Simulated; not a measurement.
# 4-layer In2S2 (AB) in a perpendicular field

Wanted: the out-of-plane response of the 4-layer In2S2 (AB). A positive field points along +c.

Method: plane-wave DFT, PBE-D3(BJ), built-in PAW (set soft_1); PAW set soft_1.

This is a report of a sequence of runs, with most program output left out.

## 1. The structure

The cell holds 16 atoms: 8 S and 8 In. Cell: a = 3.900 Å, b = 3.900 Å, c = 89.150 Å, α = 90.0°, β = 90.0°, γ = 120.0°. Regions: layer 1: In2S2, 4 atoms (2 S and 2 In); layer 2: In2S2, 4 atoms (2 S and 2 In); layer 3: In2S2, 4 atoms (2 S and 2 In); layer 4: In2S2, 4 atoms (2 S and 2 In). Vacuum lies along c.

## 2. Relaxation

The starting cell is a guess, so the in-plane lattice and the atoms are relaxed first, with the slab cut off from its images along the normal.

The input, input.yaml:

```yaml
crystal:
  lattice:
    - [3.9, 0.0, 0.0]
    - [-1.95, 3.3774990748, 0.0]
    - [0.0, 0.0, 89.1502243944]
  atoms:
    - { symbol: S, position: [0.3333333333, 0.6666666667, 0.3370715015] }
    - { symbol: In, position: [0.0, 0.0, 0.349256306] }
    - { symbol: In, position: [0.0, 0.0, 0.3811126476] }
    - { symbol: S, position: [0.3333333333, 0.6666666667, 0.393297452] }
    - { symbol: S, position: [0.6666666667, 0.3333333333, 0.426948517] }
    - { symbol: In, position: [0.3333333333, 0.6666666667, 0.4391333215] }
    - { symbol: In, position: [0.3333333333, 0.6666666667, 0.4709896631] }
    - { symbol: S, position: [0.6666666667, 0.3333333333, 0.4831744675] }
    - { symbol: S, position: [0.3333333333, 0.6666666667, 0.5168255325] }
    - { symbol: In, position: [0.0, 0.0, 0.5290103369] }
    - { symbol: In, position: [0.0, 0.0, 0.5608666785] }
    - { symbol: S, position: [0.3333333333, 0.6666666667, 0.573051483] }
    - { symbol: S, position: [0.6666666667, 0.3333333333, 0.606702548] }
    - { symbol: In, position: [0.3333333333, 0.6666666667, 0.6188873524] }
    - { symbol: In, position: [0.3333333333, 0.6666666667, 0.650743694] }
    - { symbol: S, position: [0.6666666667, 0.3333333333, 0.6629284985] }
  periodic: [true, true, false]
kpoints:
  mp_grid: { grid: [12, 12, 1] }
hamiltonian:
  xc: pbe
  dispersion: d3bj
  pseudopotentials: { kind: paw, paw: { folder: soft_1 } }
scf:
  occupations: { method: fermi_dirac, width: 0.05 }
  convergence: { dr2_threshold: 1.0e-09 }
relax:
  f_tol: 0.004
  max_steps: 90
  cell: {}
output:
  write_potential: true
  write_density: true
  volumetric_format: npy
```

Command:

```
$ dft run input.yaml --threads 4 --pin off --max-ram 12288MiB --backend cpu --events-out ev --progress --plain --runs-dir out
```

It took 7.5 min on 4 threads of AMD EPYC 9R14 (Zen 4), shared host; peak memory 3.2 GiB; 30 min of CPU time.

Step by step:

| step | energy less that of the first step (eV) | largest force component (eV/Å) | volume (Å³) |
| --- | --- | --- | --- |
| 1 | 0.0000 | 0.7880 | 1174.31 |
| 2 | -0.0478 | 0.9347 | 1150.33 |
| 3 | -0.2215 | 0.0717 | 1164.35 |
| 4 | -0.2275 | 0.0115 | 1161.11 |
| 5 | -0.2281 | 0.0017 | 1162.72 |
| 6 | -0.2282 | 0.0087 | 1163.15 |
| 7 | -0.2283 | 0.0016 | 1162.84 |
| 8* | -0.2277 | 0.0016 | 1162.84 |
| 9 | -0.2278 | 0.0009 | 1162.51 |
| 10* | -0.2277 | 0.0009 | 1162.51 |

Relaxation steps marked * repeat the geometry before them on a plane-wave basis chosen anew for their cell, so energy and pressure can jump there.

The run keeps the 6 symmetry operations that it works with, so distortions that break them were not tested.

| cell as run | before | after | change |
| --- | --- | --- | --- |
| a (Å) | 3.900 | 3.880 | -0.5 % |
| b (Å) | 3.900 | 3.880 | -0.5 % |

The atoms that moved most (Å, along periodic axes as changes of fractional coordinates times the final cell, across vacuum about the mean position):

```csv
atom,dx,dy,dz,length
S1,0.000,0.000,-0.126,0.126
S16,0.000,0.000,0.126,0.126
S5,0.000,0.000,-0.088,0.088
S12,0.000,0.000,0.088,0.088
In3,0.000,0.000,-0.064,0.064
In14,0.000,0.000,0.064,0.064
S8,0.000,0.000,0.061,0.061
S9,0.000,0.000,-0.060,0.060
```

The lattice constant a goes from 3.900 to 3.880 Å.

## 3. Single point, field 0

A sawtooth potential applies the field, turning back in the middle of the vacuum. With the dipole correction the typed value is the field outside the slab. The induced dipole is small, so the SCF threshold is tight.

The cell differs from the one that the last finished run ended in (c 89.150 → 47.303 Å).

The input, input.yaml:

```yaml
crystal:
  lattice:
    - [3.8803594917, 0.0, 0.0]
    - [-1.9401797458, 3.3604898956, 0.0]
    - [0.0, 0.0, 47.3027370029]
  atoms:
    - { symbol: S, position: [0.3333333333, 0.6666666667, 0.1902638319] }
    - { symbol: In, position: [0.0, 0.0, 0.2154272781] }
    - { symbol: In, position: [0.0, 0.0, 0.2745768554] }
    - { symbol: S, position: [0.3333333333, 0.6666666667, 0.2995851654] }
    - { symbol: S, position: [0.6666666667, 0.3333333333, 0.3604711146] }
    - { symbol: In, position: [0.3333333333, 0.6666666667, 0.3854729515] }
    - { symbol: In, position: [0.3333333333, 0.6666666667, 0.444591776] }
    - { symbol: S, position: [0.6666666667, 0.3333333333, 0.4695937114] }
    - { symbol: S, position: [0.3333333333, 0.6666666667, 0.530439111] }
    - { symbol: In, position: [0.0, 0.0, 0.555429601] }
    - { symbol: In, position: [0.0, 0.0, 0.6145466525] }
    - { symbol: S, position: [0.3333333333, 0.6666666667, 0.6395361407] }
    - { symbol: S, position: [0.6666666667, 0.3333333333, 0.7004015995] }
    - { symbol: In, position: [0.3333333333, 0.6666666667, 0.7254226575] }
    - { symbol: In, position: [0.3333333333, 0.6666666667, 0.7845736591] }
    - { symbol: S, position: [0.6666666667, 0.3333333333, 0.8097361681] }
kpoints:
  mp_grid: { grid: [12, 12, 1] }
  band_path:
    path: [[0, 0, 0], [0.5, 0, 0], [0.33333333, 0.33333333, 0], [0, 0, 0]]
    npoints: 16
hamiltonian:
  xc: pbe
  dispersion: d3bj
  pseudopotentials: { kind: paw, paw: { folder: soft_1 } }
scf:
  occupations: { method: fermi_dirac, width: 0.02585 }
  convergence: { dr2_threshold: 1.0e-10 }
efield:
  axis: 3
  dipole_correction: true
  ramp_position: 0.97
  ramp_width: 0.06
  amplitude: 0
output:
  dos: { projected: true, e_range: [-6, 5] }
  write_potential: true
  write_density: true
  volumetric_format: npy
  elf: true
```

It took 54 s on 4 threads; peak memory 2.7 GiB.

This step gave:

```
gap on the k-mesh                  : 1.025 eV
dipole along the normal            : -0.001306 e·Å
gap along the path                 : 1.022 eV
smallest direct gap along the path : 1.032 eV
ionisation energy, upper face      : 5.893 eV
electron affinity, upper face      : 4.871 eV
gap, the smaller of path and mesh  : 1.022 eV
```

Running mean over a fixed 2.5 Å (it still follows the layers) of the planar mean; the ramp of the sawtooth is left out. The electron's electrostatic potential energy less the Fermi level by z:

```
z (Å)  electron's electrostatic potential energy less the Fermi level (eV)
    4                                                                 5.34
    5                                                                 5.34
    6                                                                 5.32
    7                                                                 4.86
    8                                                                 1.25
    9                                                                -3.91
   10                                                                -5.87
   11                                                                -2.79
   12                                                                -2.48
   13                                                                -5.47
   14                                                                -4.80
   15                                                              -0.0739
   16                                                                0.666
   17                                                                -3.76
   18                                                                -6.00
   19                                                                -2.91
   20                                                                -2.42
   21                                                                -5.34
   22                                                                -4.97
   23                                                               -0.247
   24                                                                0.743
   25                                                                -3.57
   26                                                                -6.10
   27                                                                -3.02
   28                                                                -2.40
   29                                                                -5.23
   30                                                                -5.15
   31                                                               -0.414
   32                                                                0.834
   33                                                                -3.36
   34                                                                -6.14
   35                                                                -3.11
   36                                                                -2.31
   37                                                                -5.02
   38                                                                -5.25
   39                                                               -0.301
   40                                                                 4.19
   41                                                                 5.30
   42                                                                 5.35
   43                                                                 5.36
```

The density of states has structure finer than the step of the table below, so its rows give means over 0.25 eV, whole bins alone (the curve runs from -6 to 2.46 eV). Peaks (eV: height): -3.900: 18.0, -3.300: 23.6, -2.970: 24.2, -2.660: 24.2, -2.440: 26.4, 1.690: 18.7, 2.020: 18.1.

Table of density of states by energy, zero at the Fermi level of the run, which the smearing sets inside the gap; means over each step:

| energy (eV) | density of states (states/eV a cell) |
| --- | --- |
| -5.75 | 9.84 |
| -5.50 | 4.24 |
| -5.25 | 2.97 |
| -5.00 | 2.52 |
| -4.75 | 2.26 |
| -4.50 | 2.77 |
| -4.25 | 5.74 |
| -4.00 | 11.9 |
| -3.75 | 12.2 |
| -3.50 | 9.53 |
| -3.25 | 14.8 |
| -3.00 | 17.7 |
| -2.75 | 19.0 |
| -2.50 | 20.7 |
| -2.25 | 13.4 |
| -2.00 | 8.03 |
| -1.75 | 10.9 |
| -1.50 | 6.63 |
| -1.25 | 7.91 |
| -1.00 | 4.01 |
| -0.75 | 2.19 |
| -0.50 | 1.01 |
| -0.25 | 0 |
| 0.00 | 0 |
| 0.25 | 0 |
| 0.50 | 0.0222 |
| 0.75 | 0.167 |
| 1.00 | 0.390 |
| 1.25 | 2.22 |
| 1.50 | 6.26 |
| 1.75 | 15.3 |
| 2.00 | 16.0 |
| 2.25 | 11.7 |

Projected DOS per atom over height of the atomic layer and energy from the Fermi level. Layers: S In In S S In In S S In In S S In In S from below.

Ten even steps from '_' (0.00 states/eV) to '@' (2.48 states/eV), each cell a mean:
```
::----::::----::::----::::----::
--====----====--::====::--====--
..........::::....::::..........
________________________________
________________________________
________________________________
________________________________
________________________________
________________________________
::....::::..__::::....::::....::
::....::::....::::....::::....::
--....----....----....----....==
**__..####....####....####..__**
@@::..####....####....####..::@@
**::..****....****....**++..::**
--....----....----....----....--
--..::====::::====::::==++::..--
..____....____..::____....____..
________________________________
________________________________
..____....____....____....____..
::::..::::....::::....::::....::
```
Columns: height of the atomic layer (Å) from 9 to 38.3 (not evenly spaced); rows upwards: energy from the Fermi level (eV) from -5.96 to 2.41.

Electronic bands along the path, in eV, zero at the Fermi level of the run, which the smearing sets inside the gap:

```csv
point,band 73,band 74,band 75,band 76,band 77,band 78,band 79,band 80
Γ,-1.67,-1.34,-0.93,-0.55,0.49,0.78,1.12,1.36
halfway,-1.26,-1.13,-1.00,-0.92,1.78,1.84,1.93,2.01
M,-1.96,-1.88,-1.80,-1.75,1.15,1.19,1.32,1.45
halfway,-1.85,-1.83,-1.81,-1.79,1.60,1.67,1.70,1.71
K,-1.99,-1.97,-1.87,-1.79,1.59,1.66,1.66,1.69
halfway,-1.22,-1.15,-1.08,-1.05,2.10,2.15,2.21,2.25
Γ,-1.67,-1.34,-0.93,-0.55,0.49,0.78,1.12,1.36
```

ELF in the ca plane at fractional y = 0.667, with atoms of S and In within 0.2 Å of it. It is the smooth field of the valence electrons, not physical close to the nuclei.

Ten even steps from '0' (0.00) to '9' (0.93), each cell a mean:
```
00000000000000000011222222344322222210014677
00000000000000000000011222355322211000025777
00000000000000000012332222344322223320014676
00000000000000012467776422222222467774102454
00000000000000135799888741100114788898400122
00000000000000247998437852000025873489710012
00000000000000247997006862000025850179820012
00000000000000147899558852000025885599710012
00000000000000125789988631111113688998300122
00000000000000002456775322222222357764002455
```
Columns run along c (16.0 Å, from fractional 0.03 to 0.37 of the cell), rows up along a (3.9 Å). Atoms in or near the plane, at fractional coordinates: S at (0.19, 0.33), S at (0.30, 0.33).

Electrostatic potential energy in the ca plane at fractional y = 0.667, with atoms of S and In within 0.2 Å of it. With pseudopotentials it is smooth inside the atoms' cores, unlike the true potential.

Values in eV, 6 rows by 16 columns, each cell a mean:
```
  8   8   8   8   8   8   8   5  -1   1   3  -2   3   7   7   3
  8   8   8   8   8   8   8   5   0   2   4  -1   3   7   7   3
  8   8   8   8   8   8   6  -9   0   5   5   3  -8   1   7   3
  8   8   8   8   8   8   0 -32 -11   6   6   2 -30 -14   7  -2
  8   8   8   8   8   8   2 -29  -8   6   6   2 -27 -11   7  -1
  8   8   8   8   8   8   7  -1   1   4   5   2  -1   4   7   4
```
Columns run along c (16.0 Å, from fractional 0.03 to 0.37 of the cell; values clipped at the 3rd and 97th percentile), rows up along a (3.9 Å). Atoms in or near the plane, at fractional coordinates: S at (0.19, 0.33), S at (0.30, 0.33).

Valence density in the ca plane at fractional y = 0.667, with atoms of S and In within 0.2 Å of it. It is the smooth field of the valence electrons, not physical close to the nuclei.

Ten even steps from '0' (0.0 e/Å³) to '9' (1.1 e/Å³), each cell a mean:
```
00000000000000000000011221100112211000000122
00000000000000000000001221100112210000000122
00000000000000000000111111000011111100000122
00000000000000000001232210000001223210000012
00000000000000000025776310000001367752000012
00000000000000000149888410000001488894100013
00000000000000000159448510000001584495100015
00000000000000000148888410000001488884100013
00000000000000000024675310000001357642000012
00000000000000000001222211000011222210000112
```
Columns run along c (16.0 Å, from fractional 0.03 to 0.37 of the cell), rows up along a (3.9 Å). Atoms in or near the plane, at fractional coordinates: S at (0.19, 0.33), S at (0.30, 0.33).

The gap is 1.02 eV, with the valence edge 5.89 eV and the conduction edge 4.87 eV under the upper vacuum level.

## 4. Single point, field 0.1 V/Å

input.yaml: that of step 3 with these lines changed.

```diff
@@ -39,5 +39,4 @@
   ramp_width: 0.06
-  amplitude: 0
+  amplitude: 0.1
 output:
-  dos: { projected: true, e_range: [-6, 5] }
   write_potential: true
@@ -45,2 +44 @@
   volumetric_format: npy
-  elf: true
```

Elapsed: 55 s, on 4 threads; peak memory 2.3 GiB; 3.6 min of CPU time.

The dipole is 0.197 e·Å, 0.198 e·Å from its value without field, and the gap 0.957 eV.

## 5. Single point, field -0.1 V/Å

input.yaml: that of step 4 with these lines changed.

```diff
@@ -39,3 +39,3 @@
   ramp_width: 0.06
-  amplitude: 0.1
+  amplitude: -0.1
 output:
```

Elapsed: 55 s, on 4 threads; peak memory 2.4 GiB; 3.6 min of CPU time.

The dipole is -0.199 e·Å, -0.198 e·Å from its value without field, and the gap 0.957 eV.

## 6. Single point, field 0.2 V/Å

input.yaml: that of step 5 with these lines changed.

```diff
@@ -39,3 +39,3 @@
   ramp_width: 0.06
-  amplitude: -0.1
+  amplitude: 0.2
 output:
```

The job ended after 56 s (4 threads; peak memory 2.4 GiB).

The dipole is 0.395 e·Å, 0.397 e·Å from its value without field, and the gap 0.787 eV.

(Continued in part 2 of 2.)

[Logs are printed without paths, hosts, clocks, repeated set-up lines and the standing remarks that a program may print on its own settings, such as how far it seeks lower states.]

[Hosts, paths, dates, database ids (printed as entryN), source tags and the programs' standing remarks are cut or masked in the printed files.]

[Maps of the electrostatic potential energy from the program leave out the sawtooth potential of an applied field or a dipole correction, so their vacuum need not be flat; planar profiles and work functions include it.]

[The density of states shown here was stored with 400 of the rows of the run's finer table, so its peaks can read low, often by over a quarter, or be missed, and its means over a window can be off by a tenth or more.]
